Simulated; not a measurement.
# SnS (puckered): the gap up the ladder of methods

Aim: the gap of SnS (puckered) at several levels of theory on one structure, with the time that each takes.

Method: density functionals, hybrids and G0W0, plane waves, PAW.

## (1) The starting structure

The cell holds 4 atoms: 2 Sn and 2 S. Its edges and angles: a = 4.384 Å, b = 4.056 Å, c = 29.100 Å, α = 90.0°, β = 90.0°, γ = 90.0°. Vacuum lies along c.

The structure was relaxed with PBE-D3(BJ). The runs that relaxed it are not among those shown. The default PAW set here is soft_2. Its files were made with PBE. The Coulomb interaction is cut off across the vacuum.

## (2) PBE on the 4×6×1 mesh

Levels along a band path and on the mesh show where this functional puts the band edges.

This step: DFT, PBE, plane waves, PAW.

input.yaml reads:

```yaml
crystal:
  lattice:
    - [4.3844724248, 0.0, 0.0]
    - [0.0, 4.0558219107, 0.0]
    - [0.0, 0.0, 29.1]
  atoms:
    - { symbol: Sn, position: [0.1193307905, 0.25, 0.4494982383] }
    - { symbol: Sn, position: [0.6193307905, 0.75, 0.5505017617] }
    - { symbol: S, position: [0.5206692095, 0.75, 0.4625806183] }
    - { symbol: S, position: [0.0206692095, 0.25, 0.5374193817] }
  periodic: [true, true, false]
kpoints:
  mp_grid: { grid: [4, 6, 1] }
  band_path:
    path: [[0, 0, 0], [0.5, 0, 0], [0.5, 0.5, 0], [0, 0.5, 0], [0, 0, 0]]
    npoints: 10
hamiltonian:
  xc: pbe
scf:
  occupations: { method: fermi_dirac, width: 0.02 }
  n_extra_bands: 5
output:
  eigenvalues: true
  write_density: true
  write_potential: true
  elf: true
  volumetric_format: npy
```

Launch:

```
$ dft run input.yaml --threads 3 --pin off --max-ram 92160MiB --backend cuda --events-out ev --progress --plain --runs-dir out --devices 1 --max-vram 13GiB  # rebuilt from the run's record
```

Numbers of over 12 decimals in the logs are rounded to 6 here.

Log:

```text
scf.n_extra_bands = 5 over 20 filled bands (N_el = 40.0): the run solves 25 bands
GPUs: using 1 of 1 available (devices: 1).
Engine: dft, x86_64-unknown-linux-gnu
Pseudopotentials: kind: paw
Pseudopotential: Sn, paw, valence charge 14, recommended cutoff 420 eV (normal), Sn.paw
Pseudopotential: S, paw, valence charge 6, recommended cutoff 420 eV (normal), S.paw
Functional definition: PBE
  parameter kappa = 0.804
  parameter beta = 0.066725
  exchange = pbe_x(kappa = kappa, mu = beta*pi^2/3)
  correlation = pbe_c(beta = beta)
device memory: the entry about to start is reckoned to put 2.9 GiB on a device that reports 68.5 GiB free (of which the cap on the GPU budget leaves the run 13.0 GiB)
GPU FFT provider: cuFFT
GPU libraries: cuBLAS 13.8.2, cuFFT 12.4.0, cuSOLVER 12.3.4
Crystal: 4 atoms, lattice volume = 517.475 Å³
Basis set: ecut = 420 eV, 10051 PW (Γ)
Bands: 25, of which v1, the nominal top of the filled ones, is band 20 counted from 1 (19 counted from 0)
Symmetry: 4 space group operations
Space group: Pmn21 (ITA 31), of the structure as read, at distance tolerance 8.0e-5 Å
k-points: 12 of 24 (time reversal used)
Non-local potential: Sn, projectors of the file, l = 0: 2, l = 1: 2, l = 2: 2, l = 3: 2
Non-local potential: S, projectors of the file, l = 0: 2, l = 1: 2, l = 2: 2
PAW form: soft (Blöchl's): semilocal exchange-correlation on the pseudo side does not see the compensation charge
PAW one-centre angular grid: Sn, 590 points (default); XC on 64 Gauss nodes
PAW one-centre angular grid: S, 110 points (default); XC on 64 Gauss nodes
Initial density: superposition of atomic densities (neutral atoms: chi_scale 0, normalization atom), corrected by the library's trained network
Initial wavefunctions: pseudopotential atomic-orbital guess
GPU buffer pool allocated for 180000 grid points (all kernels)
GPU transforms: local potential and band sums: pruned to the plane-wave sphere, on 30×27×200
Functional: x = pbe(κ = 0.804, μ = 0.219515), c = pbe(β = 0.066725)
SCF iter   1: F=—  HF=-13854.198373 eV  |F-HF|=—  |Δ(HF+E_count)|=         —  Δρ=1.06e-3  dr2=1.56e-2  ethr=1.77e-3  ⟨swp⟩=13.0  Hψ=2196  notcnv=0
preconditioner: auto → Resta (q_TF=auto, 1.781 Å⁻¹)  ε∞=1.8  [insulator: Δε(μ)=1.790 eV  Ē_g=8.235 eV  σ=0.020 eV  W_gap=1.00  n_scr=52 (ndim 8)  ℏωp=7.3 eV  f_vac=0.754  D(μ)=0.00/eV (n_scr^D=0)  ε∞_Penn≈1.8  vacuum switching on, ρ_ref=4.9e-3 e/Å³]
SCF iter   2: F=—  HF=-13854.196460 eV  |F-HF|=—  |Δ(HF+E_count)|=   1.91e-3  Δρ=5.26e-4  dr2=3.12e-3  ethr=3.90e-5  ⟨swp⟩=4.2  Hψ=848  notcnv=0  defer=12
SCF iter   3: F=—  HF=-13854.195943 eV  |F-HF|=—  |Δ(HF+E_count)|=   5.17e-4  Δρ=2.19e-4  dr2=2.76e-4  ethr=7.81e-6  ⟨swp⟩=3.7  Hψ=661  notcnv=0  defer=12
SCF iter   4: F=—  HF=-13854.196241 eV  |F-HF|=—  |Δ(HF+E_count)|=   2.97e-4  Δρ=6.91e-5  dr2=3.01e-5  ethr=6.89e-7  ⟨swp⟩=2.2  Hψ=545  notcnv=0  defer=12
SCF iter   5: F=—  HF=-13854.196351 eV  |F-HF|=—  |Δ(HF+E_count)|=   1.10e-4  Δρ=2.14e-5  dr2=4.20e-6  ethr=7.53e-8  ⟨swp⟩=3.2  Hψ=663  notcnv=0  defer=12
SCF iter   6: F=—  HF=-13854.196351 eV  |F-HF|=—  |Δ(HF+E_count)|=   1.87e-7  Δρ=4.32e-6  dr2=1.33e-7  ethr=1.05e-8  ⟨swp⟩=3.0  Hψ=615  notcnv=0  defer=12
SCF iter   7: F=-13854.196351 eV  HF=-13854.196351 eV  |F-HF|=1.29e-8  |Δ(HF+E_count)|=   6.18e-8  Δρ=1.86e-6  dr2=2.72e-8  ethr=2.50e-10  ⟨swp⟩=11.7  Hψ=1264  notcnv=0
SCF 1 converged in 7 iterations: F = -13854.196351 eV  dr2 = 2.72e-8
[...]
device memory: the entry about to start is reckoned to put 3.5 GiB on a device that reports 57.0 GiB free (of which the cap on the GPU budget leaves the run 13.0 GiB)
NSCF: frozen V_eff on 41 k-points
WARN: The output density's exchange-correlation potential varies sharply where the density is thin. Do not read a vacuum level from v_tot or v_xc, or from such a field of the output density. On a cell that repeats whose density bears no net charge and no dipole along the vacuum's axis use v_es (v_loc + v_h of the components); under efield.dipole_correction with no amplitude use v_es + v_field, which holds any externa [...]
SCF converged after 7 iterations
Free energy (F): -13854.196351 eV
Harris-Foulkes:  -13854.196351 eV  (|F-HF|=1.29e-8)
Internal energy: -13854.196351 eV  (E = F + TS)
E sigma→0 (E₀):  -13854.196351 eV
Fermi energy:    -3.842439 eV
--- Per-component energies (eV) ---
  E_band       = -702.992052
  E_kinetic    = 581.911462
  E_local      = -47947.143862  (includes V_loc(G=0)·N_el)
  E_nonlocal   = -8.426627
  E_hartree    = 23873.771818
  E_xc         = -959.213894
  E_vxc        = -365.837599  (∫ρ·V_xc dr)
  E_paw        = -9467.475586  (= ΣΔE_a)
  E_vpaw       = -711.045046  (= ΣTr[D̂ρ^β])
  E_aug_tail   = 0.000002  (compensation charges beyond the density's cutoff)
  E_ewald      = 20072.380335
  E_smearing   = -0.000000  (= −TS)
  E_closure    = -0.000000  (closes the sum)
  Σ components = -13854.196351   (vs F -13854.196351, Δ=0.00e0)
--- Band table (eV; the first three rows and the last of 12) ---
  k-point 0: bands = [... 16 lower, -7.5582, -6.2780, -6.1884, -4.7421, -2.9375, -1.4106 (-1.4106°), -0.9956 (-0.9957°), -0.7230, ... 1 higher]
  k-point 1: bands = [... 16 lower, -7.3494, -6.2438, -5.8094, -4.9111, -2.6989, -1.6027 (-1.6026°), -0.9938 (-0.9937°), -0.9553, ... 1 higher]
  k-point 2: bands = [... 16 lower, -6.8434, -6.2308, -5.3340, -5.2281, -2.8999, -2.0267, -1.6365, -1.5921, ... 1 higher]
  k-point 11: bands = [... 16 lower, -7.7809, -7.7809, -5.9875, -5.9875, -1.1711, -1.1711, -0.3745, -0.3745, ... 1 higher]
  ° read free of the cell's end (the report's vacuum.weakly_bound_levels)
```

Elapsed: 9.3 s, on 1 × NVIDIA H100 80GB HBM3 (shared by 6 runs) with 3 threads of AMD EPYC 7R13 (Zen 3), shared host; peak memory 1 GiB; 11 s of CPU time.

This step gave:

* filled bands: 20
* gap: 1.656 eV
* valence top at: Γ
* conduction bottom at: k = (0.000, 0.400, 0.000)
* least direct gap: 1.804 eV
* cell height: 29.10 Å
* thickness between outer atoms: 2.939 Å
* ionisation potential (top face): 4.742 eV
* electron affinity (top face): 3.086 eV

Over mesh and path the gap is 1.656 eV, from k = Γ to k = (0.000, 0.400, 0.000). The least direct gap found is 1.804 eV, at k = (0.400, 0.000, 0.000). On the 4×6×1 mesh alone the same run gives 1.805 eV, so that mesh misses an edge of PBE: 1.805 − 1.656 = +0.149 eV. The program's warnings for this run: xc potential rough in thin density.

## (3) PBE+SOC on the 4×6×1 mesh

This run has two-component orbitals with spin-orbit coupling.

This step: DFT, PBE with spin-orbit coupling, plane waves, PAW.

input.yaml, the sections that differ from step 2:

```yaml
kpoints:
  mp_grid: { grid: [4, 6, 1] }
  band_path:
    path:
      - [0.0, 0.0, 0.0]
      - [0.5, 0.0, 0.0]
      - [0.5, 0.5, 0.0]
      - [0.0, 0.5, 0.0]
      - [0.0, 0.4, 0.0]
      - [0.4, 0.0, 0.0]
    npoints: 1
scf:
  occupations: { method: fixed }
  n_extra_bands: 10
magnetization:
  noncollinear: true
  spin_orbit: true
output:
  eigenvalues: true
# crystal, hamiltonian: as in step 2
```

Log:

```text
[...]
GPUs: using 1 of 1 available (devices: 1).
[...]
non-collinear run that drives no moment, with spin-orbit: no starting moment large enough to seed its density (crystal.atoms[].spin), no starting occupations that ask for one, no magnetisation constraint and no magnetic field, so the semilocal B_xc is pinned to zero
[...]
GPU FFT provider: cuFFT
GPU libraries: cuBLAS 13.8.2, cuFFT 12.4.0, cuSOLVER 12.3.4
Crystal: 4 atoms, lattice volume = 517.475 Å³
Basis set: ecut = 420 eV, 10051 PW (Γ)
Bands: 50, of which v1, the nominal top of the filled ones, is band 40 counted from 1 (39 counted from 0)
Symmetry: 4 space group operations + 4 with time reversal
[...]
k-points: 12 of 24 (time reversal used)
Projection manifold: j_resolved (fully-relativistic pseudo-atomic orbitals)
[...]
GPU buffer pool allocated for 180000 grid points (all kernels)
[...]
site 0: m = (+0.0000, +0.0000, +0.0000) μB, |m| = 0.0000 μB  (R = 1.07 Å)
  site 1: m = (+0.0000, +0.0000, +0.0000) μB, |m| = 0.0000 μB  (R = 1.07 Å)
  site 2: m = (+0.0000, +0.0000, +0.0000) μB, |m| = 0.0000 μB  (R = 1.07 Å)
  site 3: m = (+0.0000, +0.0000, +0.0000) μB, |m| = 0.0000 μB  (R = 1.07 Å)
Free energy (F): -13858.472211 eV
[...]
Internal energy: -13858.472211 eV  (E = F + TS)
E sigma→0 (E₀):  -13858.472211 eV
Fermi energy:    -4.749236 eV
[...]
--- Band table (eV; the first three rows and the last of 12) ---
  k-point 0: bands = [... 36 lower, -6.1776, -6.1776, -4.7492, -4.7492, -2.9605, -2.9605, -1.4288 (-1.4288°), -1.4288 (-1.4288°), ... 6 higher]
  k-point 1: bands = [... 36 lower, -5.8798, -5.7685, -4.9204, -4.9138, -2.7335, -2.7263, -1.7176 (-1.7176°), -1.5249 (-1.5249°), ... 6 higher]
  k-point 2: bands = [... 36 lower, -5.3742, -5.3487, -5.2238, -5.2152, -2.9862, -2.8829, -2.0771, -2.0414, ... 6 higher]
  k-point 11: bands = [... 36 lower, -6.0187, -6.0187, -5.9703, -5.9703, -1.2721, -1.2721, -1.1358, -1.1358, ... 6 higher]
  ° read free of the cell's end (the report's vacuum.weakly_bound_levels)
[key lines of the parts left out:]
SCF converged after 8 iterations
Magnetization: |M| = 0.0000 μB,  M = (+0.0000, +0.0000, +0.0000) μB
```

The job ended after 8.7 s (1 × NVIDIA H100 80GB HBM3 (shared by 6 runs) with 3 threads; peak memory 1.1 GiB; 14 s of CPU time).

Numbers from this step:

| Property | Result |
| --- | --- |
| gap | 1.579 eV |
| valence top at | Γ |
| conduction bottom at | k = (0.000, 0.400, 0.000) |
| least direct gap | 1.773 eV |
| cell height | 29.10 Å |
| thickness between outer atoms | 2.939 Å |
| ionisation potential (top face) | 4.749 eV |
| electron affinity (top face) | 3.170 eV |

Over mesh and listed points the gap is 1.579 eV, from k = Γ to k = (0.000, 0.400, 0.000). The least direct gap found is 1.773 eV, at k = (0.400, 0.000, 0.000). On the 4×6×1 mesh alone the same run gives 1.763 eV, so that mesh misses an edge of PBE+SOC: 1.763 − 1.579 = +0.184 eV. PBE+SOC against PBE: 1.579 − 1.656 = −0.077 eV, with the same mesh, set of files (read in its fully relativistic form for the spin-orbit run) and cutoff, and both edges at the same k points. The spin-orbit run sees mesh and listed points alone, so its gap is an upper bound: the coupling can move an edge off these points, the more so as this crystal has no centre of inversion, and the change over the zone, its sign included where it is small, is not known.

## (4) HSE06 on the 4×6×1 mesh

HSE06 mixes in a quarter of exact exchange at short range.

This step: DFT, HSE06, plane waves, PAW.

input.yaml, as its differences from that of step 3:

```diff
@@ -23,9 +23,6 @@
 hamiltonian:
-  xc: pbe
+  xc: hse06
 scf:
   occupations: { method: fixed }
-  n_extra_bands: 10
-magnetization:
-  noncollinear: true
-  spin_orbit: true
+  n_extra_bands: 5
 output:
```

Log:

```text
[...]
GPUs: using 1 of 1 available (devices: 1).
[...]
davidson cushion auto → on  (no smearing: the cushion is to keep the highest requested band from converging to the state above it; pin scf.eigensolver.cushion to override)
[...]
GPU FFT provider: cuFFT
GPU libraries: cuBLAS 13.8.2, cuFFT 12.4.0, cuSOLVER 12.3.4
Crystal: 4 atoms, lattice volume = 517.475 Å³
Basis set: ecut = 420 eV, 10051 PW (Γ)
[...]
k-point 0: bands = [... 16 lower, -8.3451, -6.9379, -6.8448, -5.2078, -2.7137, -1.1411, -0.7443, -0.3978, ... 1 higher]
  k-point 1: bands = [... 16 lower, -8.0987, -6.9332, -6.3497, -5.3843, -2.4588, -1.2900, -0.6530, -0.6144, ... 1 higher]
  k-point 2: bands = [... 16 lower, -7.5576, -6.9339, -5.8045, -5.6846, -2.6874, -1.7385, -1.3164, -1.2964, ... 1 higher]
  k-point 11: bands = [... 16 lower, -8.5556, -8.5556, -6.5844, -6.5844, -0.8414, -0.8414, 0.0280, 0.0280, ... 1 higher]
  the weakly bound empty levels are not read free of the cell's end (exact_exchange)
[key lines of the parts left out:]
Free energy (F): -13863.324580 eV
Fermi energy:    -5.207840 eV
```

Wall time 42 s (1 × NVIDIA H100 80GB HBM3 (shared by 6 runs) with 3 threads); peak memory 1.7 GiB; 47 s of CPU time.

This step gave:

```
gap                             : 2.291 eV
valence top at                  : k = (0.400, 0.000, 0.000)
conduction bottom at            : k = (0.000, 0.400, 0.000)
least direct gap                : 2.425 eV
ionisation potential (top face) : 5.178 eV
electron affinity (top face)    : 2.887 eV
exact-exchange fraction         : 0.25
```

Over mesh and listed points the gap is 2.291 eV, from k = (0.400, 0.000, 0.000) to k = (0.000, 0.400, 0.000). The least direct gap found is 2.425 eV, at k = (0.400, 0.000, 0.000). On the 4×6×1 mesh alone the same run gives 2.494 eV, so that mesh misses an edge of HSE06: 2.494 − 2.291 = +0.203 eV. HSE06 against PBE: 2.291 − 1.656 = +0.635 eV. Mesh, set of files and cutoff are the same, but the valence top lies at another k point, so this need not be the shift of one pair of states.

## (5) G0W0@PBE, 6×6×1 mesh, 1003 empty bands, screening to 90 eV

G0W0 replaces the xc potential by a self-energy built once from the orbitals of the start. Levels are corrected in the window of bands that the input names, at points of the mesh.

This step: G0W0 on PBE, plane waves, PAW.

input.yaml reads:

```yaml
crystal:
  lattice:
    - [4.3844724248, 0.0, 0.0]
    - [0.0, 4.0558219107, 0.0]
    - [0.0, 0.0, 29.1]
  atoms:
    - { symbol: Sn, position: [0.1193307905, 0.25, 0.4494982383] }
    - { symbol: Sn, position: [0.6193307905, 0.75, 0.5505017617] }
    - { symbol: S, position: [0.5206692095, 0.75, 0.4625806183] }
    - { symbol: S, position: [0.0206692095, 0.25, 0.5374193817] }
  periodic: [true, true, false]
kpoints:
  mp_grid: { grid: [6, 6, 1] }
hamiltonian:
  xc: pbe
scf:
  occupations: { method: fixed }
  convergence: { dr2_threshold: 1.0e-10 }
gw:
  n_empty_bands: 1003
  ecut_chi: 90.0
  qp_bands: [v2, c2]
  qp_kpoints: band_edges
  screening: { model: contour_deformation }
```

Log:

```text
GPUs: using 1 of 1 available (devices: 1).
[...]
GPU FFT provider: cuFFT
GPU libraries: cuBLAS 13.8.2, cuFFT 12.4.0, cuSOLVER 12.3.4
Crystal: 4 atoms, lattice volume = 517.475 Å³
Basis set: ecut = 420 eV, 10051 PW (Γ)
Bands: 24, of which v1, the nominal top of the filled ones, is band 20 counted from 1 (19 counted from 0)
[... 1 set-up line left out ...]
[...]
k-points: 16 of 36 (time reversal used)
[...]
1    22     -1.6034    -7.8401    -3.6360   -11.9621  0.7414    -1.1088    -1.1174  root
[...]
12    19     -5.0848   -15.3271     0.8195   -13.8885  0.7340    -5.7145    -5.7038  root
    12    20     -5.0848   -15.3271     0.8195   -13.8885  0.7340    -5.7145    -5.7038  root
    12    21     -2.6471    -8.7969    -3.0432   -12.2479  0.7544    -2.2353    -2.2393  root
    12    22     -2.6471    -8.7969    -3.0432   -12.2479  0.7544    -2.2353    -2.2393  root
[key lines of the parts left out:]
SCF converged after 9 iterations
Free energy (F): -13854.191972 eV
Fermi energy:    -4.741976 eV
```

Run time: 3.2 min. Hardware: 1 × NVIDIA H100 80GB HBM3 (shared by 6 runs) with 3 threads; peak memory 6.1 GiB; 5 min of CPU time.

Numbers from this step:

```yaml
bands_summed: 1023
plane_waves_in_the_screening_matrix: 1009
g0w0_gap_over_the_corrected_points: 2.822 eV
k_of_the_valence_top: 0, 0, 0
k_of_the_conduction_bottom: 0, 0, 0
starting_gap_on_the_mesh: 1.804 eV
z_at_the_valence_top: 0.7253
z_at_the_conduction_bottom: 0.7716
least_direct_g0w0_gap_over_the_corrected_points: 2.822 eV
```

Over 11 of 16 irreducible mesh points the G0W0 gap is 2.822 eV, direct, at k = Γ. The PBE gap of this run on the mesh is 1.804 eV. The two states that bound the G0W0 gap lie that far apart at the start, so the correction of the gap is 2.822 − 1.804 = +1.018 eV.

## (6) Gap and time by level

Each gap is the least one over the points named; times are wall times on shared hosts, not benchmarks. A G0W0 time includes the run's own self-consistent start. Runs with listed points see these and the mesh alone, so an edge that moves elsewhere is missed. Rows marked * are further runs, not shown as steps, whose inputs differ from the G0W0 step on the same start in the columns given; solver thresholds can differ too.

```csv
level,mesh,"files, cutoff","bands summed, screening",points,gap (eV),valence top,conduction bottom,least direct gap (eV),time
PBE,4×6×1,"soft_2 PAW, 420 eV",-,mesh and path,1.656,Γ,"(0.000, 0.400, 0.000)",1.804,9.3 s
PBE+SOC,4×6×1,"soft_2 PAW, 420 eV",-,mesh and listed points,1.579,Γ,"(0.000, 0.400, 0.000)",1.773,8.7 s
HSE06,4×6×1,"soft_2 PAW, 420 eV",-,mesh and listed points,2.291,"(0.400, 0.000, 0.000)","(0.000, 0.400, 0.000)",2.425,42 s
G0W0@PBE*,6×6×1,"soft_2 PAW, 420 eV","435, 50 eV",11 of 16 irreducible mesh points,2.680,"(0.333, 0.000, 0.000)",Γ,2.681,45 s
G0W0@PBE,6×6×1,"soft_2 PAW, 420 eV","1023, 90 eV",11 of 16 irreducible mesh points,2.822,Γ,Γ,2.822,3.2 min
```

## (7) What came out

```yaml
pbe_over_mesh_and_path: 1.656 eV
pbe_soc_over_mesh_and_listed_points: 1.579 eV
hse06_over_mesh_and_listed_points: 2.291 eV
g0w0_pbe_1023_bands_6x6x1_over_11_of_16_irreducible_mesh_points: 2.822 eV
known_limits: finite bands, screening cutoff and k mesh; no spin-orbit coupling in G0W0
```

The rows run from 1.579 eV (PBE+SOC) to 2.822 eV (G0W0@PBE (1023 bands, 6×6×1)). They differ in mesh, bands and screening cutoff of G0W0 and the points over which the gap was sought as well as in level, so only pairs that share these are like for like. PBE+SOC against PBE: 1.579 − 1.656 = −0.077 eV, with the same mesh, set of files (read in its fully relativistic form for the spin-orbit run) and cutoff, and both edges at the same k points. The spin-orbit run sees mesh and listed points alone, so its gap is an upper bound: the coupling can move an edge off these points, the more so as this crystal has no centre of inversion, and the change over the zone, its sign included where it is small, is not known. G0W0@PBE (1023 bands, 6×6×1) moves the gap of its own start on the mesh by 2.822 − 1.804 = +1.018 eV, between the same two levels. Over mesh and path, PBE puts the conduction bottom at k = (0.000, 0.400, 0.000), where no G0W0 correction was computed. The G0W0 gap over the whole zone is therefore not known from this run; at its settings it can only be equal to or under the 2.822 eV found, and no correction is carried over from another point. For the start itself the gap is 1.656 eV over mesh and path and 1.804 eV on the mesh of the G0W0 run, in runs that differ in mesh (4×6×1 and 6×6×1). What spin-orbit coupling does to the G0W0 levels was not computed, so no sum with the G0W0 gap is formed. For G0W0@PBE: from 435 bands and 50 eV to 1023 bands and 90 eV the gap moves by 2.822 − 2.680 = +0.142 eV; bands and screening cutoff rise together, so their parts are not told apart. The states that bound the gap change along the series, so no limit is drawn and it is not known. The G0W0 runs are scalar-relativistic. No pair of G0W0 runs that differ in the mesh alone is shown (6×6×1 is a supercell whose nearest images lie 24 Å apart), so the error from the mesh is not known here. G0W0 is shown with one set of atomic data (soft_2 PAW), so the error from the files is not known here.

[Paths, hosts, dates, memory and timing lines, banners, echoed tables and standing remarks are left out of the program output.]

[Logs are printed without paths, hosts, clocks, repeated set-up lines and the standing remarks that a program may print on its own settings, such as how far it seeks lower states.]

[Runs of the session that timed out or met a known fault of the program may be left out.]

[Cells called generated may have been cut or substituted from an entry of the Crystallography Open Database or the Materials Project.]

[Hosts, paths, dates, database ids (printed as entryN), source tags and the programs' standing remarks are cut or masked in the printed files.]
